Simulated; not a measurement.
# What other settings do to the phonons of TaSb (built on the sites of a database entry of TaN), part 2 of 2

Wanted: the effect of changed and faulty phonon settings on TaSb (built on the sites of a database entry of TaN).

DFT LDA, scalar-relativistic, plane waves, norm-conserving pseudopotentials.

So far, highest frequency on the path or at a solved wavevector (cm⁻¹): step 3 (the dispersion) 226.

The structure was built from a prototype and need not be the compound's stable phase.

**5. Test: coarser exchange-correlation grid**

The change under test: coarser exchange-correlation grid. A coarse grid for exchange and correlation breaks translation symmetry slightly, which shows in the acoustic modes. Against the base run the input also has a 2×2×2 q mesh.

The input, input.yaml:

```yaml
crystal:
  lattice:
    - [3.5226379344, 0.0, 0.0]
    - [-1.7613189672, 3.0506939396, 0.0]
    - [0.0, 0.0, 3.7330307281]
  atoms:
    - { symbol: Ta, position: [0.3333333333, 0.6666666667, 0.5] }
    - { symbol: Sb, position: [0.0, 0.0, 0.0] }
kpoints:
  mp_grid: { grid: [12, 12, 10] }
hamiltonian:
  xc: lda
  pseudopotentials: { kind: nc }
scf:
  occupations: { method: methfessel_paxton, width: 0.15 }
output:
  eigenvalues: true
phonons:
  method: dfpt
  qmesh: [2, 2, 2]
  temperatures: { t_max: 1000, t_step: 50 }
  qpath:
    path:
      - [[0.0, 0.0, 0.0], [0.5, 0.0, 0.0], [0.33333333, 0.33333333, 0.0], [0.0, 0.0, 0.0], [0.0, 0.0, 0.5], [0.5, 0.0, 0.5], [0.33333333, 0.33333333, 0.5], [0.0, 0.0, 0.5]]
      - [[0.5, 0.0, 0.5], [0.5, 0.0, 0.0]]
      - [[0.33333333, 0.33333333, 0.5], [0.33333333, 0.33333333, 0.0]]
    npoints: 10
basis:
  xc_grid: 1
```

Command:

```bash
$ dft run input.yaml --threads 4 --pin off --max-ram 7168MiB --backend cpu --events-out ev --progress --plain --runs-dir out
```

The log of the run:

```text
Warning: phonons: the dynamical matrix that this run interpolates holds no multipole term above the dipole-dipole one, and a site of this crystal is no centre of inversion, so its interpolated transverse optical and acoustic branches and sound speeds can stay off near Gamma, and the density of states and the thermodynamics with them. What a run solves at a wave vector of phonons.qpoints, Gamma apart, where the deck admits one, is free of this, and under fd what a larger phonons.supercell samples
Engine: dft, aarch64-unknown-linux-gnu
Pseudopotentials: kind: nc
Pseudopotential: Ta, nc, valence charge 13, recommended cutoff 789.130201 eV (normal), Ta.nc.paw (PseudoDojo's, or run here from an input of PseudoDojo's: the run reads no file of this project's for it)
Pseudopotential: Sb, nc, valence charge 15, recommended cutoff 1142.878222 eV (normal), Sb.nc.paw (PseudoDojo's, or run here from an input of PseudoDojo's: the run reads no file of this project's for it)
Functional definition: SPW92
  exchange = slater_x
  correlation = pw_c
Crystal: 2 atoms, lattice volume = 40.117 Å³
Basis set: ecut = 1142.878222 eV, 3513 PW (Γ)
Bands: 18, of which v1, the nominal top of the filled ones, is band 14 counted from 1 (13 counted from 0)
Symmetry: 12 space group operations
k-points: 114 of 1440 (time reversal used)
Non-local potential: Ta, projectors of the file, l = 0: 2, l = 1: 2, l = 2: 2, l = 3: 2
Non-local potential: Sb, projectors of the file, l = 0: 2, l = 1: 2, l = 2: 2
Initial density: superposition of atomic densities (chi_scale 0.1, normalization cell, long waves kept (reshape's long-wave potential 0.00 eV rms))
Initial wavefunctions: pseudopotential atomic-orbital guess
Functional: x = slater, c = lda
SCF iter   1: F=—  HF=-4241.810771 eV  |F-HF|=—  |Δ(HF+E_count)|=         —  Δρ=4.23e-2  dr2=1.20e0  ethr=3.10e-3  ⟨swp⟩=6.0  Hψ=10689  notcnv=0
preconditioner: auto → none  [metal: Δε(μ)=0.038 eV  Ē_g=7.075 eV  σ=0.150 eV  W_gap=0.21  n_scr=8 (ndim 8)  ℏωp=18.5 eV  f_vac=0.000  D(μ)=0.53/eV (n_scr^D=0)  sad-step TF]
SCF iter   2: F=—  HF=-4241.516218 eV  |F-HF|=—  |Δ(HF+E_count)|=   2.95e-1  S|Δr|=    0.00e0  Δρ=2.33e-2  dr2=3.51e-1  ethr=3.10e-3  ⟨swp⟩=2.0  Hψ=3312  notcnv=0
SCF iter   3: F=—  HF=-4241.401017 eV  |F-HF|=—  |Δ(HF+E_count)|=   1.15e-1  S|Δr|=    0.00e0  Δρ=7.22e-3  dr2=2.86e-2  ethr=1.25e-3  ⟨swp⟩=2.0  Hψ=3649  notcnv=0
SCF iter   4: F=—  HF=-4241.392543 eV  |F-HF|=—  |Δ(HF+E_count)|=   8.47e-3  S|Δr|=    0.00e0  Δρ=1.74e-3  dr2=8.89e-4  ethr=1.02e-4  ⟨swp⟩=2.0  Hψ=3901  notcnv=0
SCF iter   5: F=—  HF=-4241.392325 eV  |F-HF|=—  |Δ(HF+E_count)|=   2.17e-4  S|Δr|=    0.00e0  Δρ=2.71e-4  dr2=1.68e-5  ethr=3.18e-6  ⟨swp⟩=2.5  Hψ=3209  notcnv=0
SCF iter   6: F=—  HF=-4241.392319 eV  |F-HF|=—  |Δ(HF+E_count)|=   6.64e-6  S|Δr|=    0.00e0  Δρ=7.54e-5  dr2=9.87e-7  ethr=6.01e-8  ⟨swp⟩=2.0  Hψ=3593  notcnv=0
SCF iter   7: F=—  HF=-4241.392363 eV  |F-HF|=—  |Δ(HF+E_count)|=   4.43e-5  S|Δr|=    0.00e0  Δρ=2.35e-5  dr2=7.89e-8  ethr=3.53e-9  ⟨swp⟩=2.9  Hψ=4021  notcnv=0
SCF iter   8: F=—  HF=-4241.392363 eV  |F-HF|=—  |Δ(HF+E_count)|=   3.37e-8  S|Δr|=    0.00e0  Δρ=4.62e-6  dr2=3.67e-9  ethr=2.82e-10  ⟨swp⟩=2.1  Hψ=2919  notcnv=0
SCF iter   9: F=—  HF=-4241.392363 eV  |F-HF|=—  |Δ(HF+E_count)|=   1.50e-9  S|Δr|=    0.00e0  Δρ=5.12e-7  dr2=4.58e-11  ethr=1.31e-11  ⟨swp⟩=2.4  Hψ=3640  notcnv=0
SCF iter  10: F=-4241.392363 eV  HF=-4241.392363 eV  |F-HF|=0.00e0  |Δ(HF+E_count)|=  9.09e-12  S|Δr|=    0.00e0  Δρ=4.61e-8  dr2=8.62e-13  ethr=1.00e-12  ⟨swp⟩=9.0  Hψ=14154  notcnv=0
SCF 1 converged in 10 iterations: F = -4241.392363 eV  dr2 = 8.62e-13
[...]
eigensolver tolerance schedule: the retry pair's looser diagonalisation over-reported the residual by 229980.41 of it (diagonalisation noise at an unbounded share of the residual, at the tolerance the schedule requests for it); recorded, not acted on — ethr = c·dr2/N_el stays at c = 1.0e-1
[...]
SCF 2 converged in 3 iterations: F = -4241.392363 eV  dr2 = 4.32e-12
phonons: the bands overlap, so this run is a metal and interpolates without the dipole-dipole term. If the crystal is really an insulator or semiconductor, its LO-TO splitting is missing
NSCF: frozen V_eff on 114 k-points
WARN: eigensolver did not converge in 9 slots of this pass, the one above among them; of largest residual over every band (k=59): 1 band(s) unlocked (lowest unlocked band 17, counted from 0; max residual 3.87e-3 eV among the unlocked bands, 3.87e-3 eV over every band); of lowest unlocked band (k=0): band 17
NSCF: frozen V_eff on 258 k-points
DFPT response loops at q = (0, 0, 0) (fractional): preconditioner auto → Kerker (q_TF=auto, 2.570 Å⁻¹) (partly filled bands, converged f_vac=0.000); β = 1.00, the filter's whole step (`scf.mixing.beta` (0.50) is not read by the response loops under this deck's `scf.mixing.preconditioner`; to damp them name `kerker` or `kerker_dos`, under which they read `scf.mixing.beta`, and type it under 1.00, their step now; both keys bind the ground state too); Broyden in place of MSR1
NSCF: frozen V_eff on 860 k-points
DFPT response loops at q = (0, 0, -0.5) (fractional): mixed as the last ones told, above
NSCF: frozen V_eff on 936 k-points
DFPT response loops at q = (0, -0.5, 0) (fractional): mixed as the last ones told, above
NSCF: frozen V_eff on 1560 k-points
DFPT response loops at q = (0, -0.5, -0.5) (fractional): mixed as the last ones told, above
```

The job ended after 7.7 min (4 threads of Arm Neoverse V1, shared host; peak memory 4.1 GiB).

The run was cut off at the time limit after its SCF cycle had converged; no result of it is taken.

**6. Test: first element's mass doubled**

The change under test: first element's mass doubled. Force constants stay, and frequencies scale with the masses. Against the base run the input also has a 2×2×2 q mesh.

Changes to input.yaml since step 5:

```diff
@@ -27,3 +27,2 @@
     npoints: 10
-basis:
-  xc_grid: 1
+  masses: [{ species: Ta, mass: 361.896 }]
```

The log of the run:

```text
[...]
Crystal: 2 atoms, lattice volume = 40.117 Å³
Basis set: ecut = 1142.878222 eV, 3513 PW (Γ), exchange–correlation on 80×80×90 points (8 copies of the dense FFT grid, shifted against one another)
Bands: 18, of which v1, the nominal top of the filled ones, is band 14 counted from 1 (13 counted from 0)
Symmetry: 12 space group operations
k-points: 114 of 1440 (time reversal used)
[...]
SCF iter   1: F=—  HF=-4241.810772 eV  |F-HF|=—  |Δ(HF+E_count)|=         —  Δρ=4.23e-2  dr2=1.20e0  ethr=3.10e-3  ⟨swp⟩=6.0  Hψ=10689  notcnv=0
[...]
SCF iter  10: F=-4241.392363 eV  HF=-4241.392363 eV  |F-HF|=0.00e0  |Δ(HF+E_count)|=  9.09e-12  S|Δr|=    0.00e0  Δρ=4.47e-8  dr2=8.22e-13  ethr=1.00e-12  ⟨swp⟩=9.0  Hψ=14163  notcnv=0
SCF 1 converged in 10 iterations: F = -4241.392363 eV  dr2 = 8.22e-13
[...]
SCF iter   3: F=-4241.392363 eV  HF=-4241.392363 eV  |F-HF|=3.64e-12  |Δ(HF+E_count)|=  9.09e-12  S|Δr|=    0.00e0  Δρ=1.27e-7  dr2=4.55e-12  ethr=1.00e-12  ⟨swp⟩=4.4  Hψ=7775  notcnv=0
SCF 2 converged in 3 iterations: F = -4241.392363 eV  dr2 = 4.55e-12
[...]
SCF converged after 10 iterations
[...]
Free energy (F): -4241.392363 eV
[...]
Internal energy: -4241.392842 eV  (E = F + TS)
E sigma→0 (E₀):  -4241.392483 eV
Entropy (-TS):   0.000479 eV (0.240 meV/atom)
Fermi energy:    16.648615 eV
[...]
--- Band table (eV; the first three rows and the last of 114) ---
  k-point 0: bands = [... 10 lower, 13.8923, 15.0371, 15.0371, 15.7890, 17.8370, 17.8370, 21.7495, 21.7495]
  k-point 1: bands = [... 10 lower, 13.3534, 15.1044, 15.1044, 15.9636, 17.6409, 17.6409, 21.9024, 21.9024]
  k-point 2: bands = [... 10 lower, 12.1594, 15.2918, 15.2918, 16.3795, 17.2186, 17.2186, 22.0039, 22.0039]
  k-point 113: bands = [... 10 lower, 11.3990, 12.2267, 13.6316, 15.8720, 18.1964, 18.8677, 20.5948, 21.3149]
[...]
ASR residual: 1.108e-4 → 0.000e0 eV/Å²; symmetrization residual: 3.508e-6 eV/Å²
  ASR residual per site (eV/Å²): 1.79e-5 1.11e-4
  Γ frequencies (cm⁻¹): 0.00 0.00 0.00 177.03 177.03 192.36
--- Phonons (arbitrary-q DFPT): 4 irreducible q on the 2×2×2 mesh ---
[...]
interpolated dispersion: 93 rows × 6 modes
[...]
```

The job ended after 4.3 min (4 threads; peak memory 1.7 GiB; 16 min of CPU time).

Numbers from this step:

```yaml
highest_frequency_on_the_path_or_at_a_solved_wavevector: 206.2 cm⁻¹
mean_frequency: 131.2 cm⁻¹
debye_temperature_second_moment: 266 K
logarithmic_mean_frequency: 117 cm⁻¹
highest_optical_mode_at_the_zone_centre_no_lo_to_term: 192.4 cm⁻¹
lowest_optical_zone_centre_mode: 177.0 cm⁻¹
lowest_mode_on_the_q_mesh_acoustic_modes_at_gamma_apart: 48.03 cm⁻¹
zero_point_energy_per_atom: 24.4 meV
heat_capacity_at_300_k: 24.00 J/(mol atoms K)
vibrational_entropy_at_300_k: 39.84 J/(mol atoms K)
edges_of_the_widest_gap_between_branches_on_path_and_mesh: 117.9, 144.1 cm⁻¹
```

Frequencies (cm⁻¹) solved at each irreducible wavevector; negative means imaginary. Frequencies by wavevector, by row:

| q in reciprocal lattice units | star | mode 1 | mode 2 | mode 3 | mode 4 | mode 5 | mode 6 |
| --- | --- | --- | --- | --- | --- | --- | --- |
| 0 0 0 | 1 | 0 | 0 | 0 | 177 | 177 | 192.4 |
| 0 0 -0.5 | 1 | 96.5 | 96.5 | 114.1 | 144.2 | 144.2 | 200.1 |
| 0 -0.5 0 | 3 | 48 | 94.4 | 109.3 | 173.4 | 185.8 | 199.5 |
| 0 -0.5 -0.5 | 3 | 50.1 | 75.4 | 99.9 | 163 | 204.6 | 205.3 |

With first element's mass doubled the lowest optical mode at Γ goes from 198.1 to 177.0 cm⁻¹ and the highest from 215.2 to 192.4 cm⁻¹.

**7. What came out**

```yaml
highest_optical_mode_at_the_zone_centre_no_lo_to_term_base: 215 cm⁻¹
lowest_optical_zone_centre_mode_base: 198 cm⁻¹
highest_optical_mode_at_the_zone_centre_no_lo_to_term_first_element_s_mass_doubled: 192 cm⁻¹
lowest_optical_zone_centre_mode_first_element_s_mass_doubled: 177 cm⁻¹
```

What this shows: With finite displacements in a 5×5×3 supercell the run was refused at the start: a supercell that doesn't divide the k mesh. With coarser exchange-correlation grid the run was stopped at its time limit after 462 s, which says nothing on the setting. With first element's mass doubled the lowest optical mode at Γ goes from 198.1 to 177.0 cm⁻¹ and the highest from 215.2 to 192.4 cm⁻¹. The q mesh stands for a supercell only 7.5 Å across, so branches between the solved wavevectors are rough. With no gap, or one that is small against the smearing, the frequencies hang on the k mesh and the smearing, most of all near Kohn anomalies. Spin-orbit coupling is left out, which can matter for the heavy elements here. A phonon run warned that its eigensolver left some bands unconverged in a pass. The starting cell was built on a prototype and not taken from a measurement, so the phase need not exist. These are harmonic frequencies at zero temperature: anharmonic shifts, linewidths and thermal expansion are left out.

[Logs are printed without paths, hosts, clocks, repeated set-up lines and the standing remarks that a program may print on its own settings, such as how far it seeks lower states.]

[Hosts, paths, dates, database ids (printed as entryN), source tags and the programs' standing remarks are cut or masked in the printed files.]
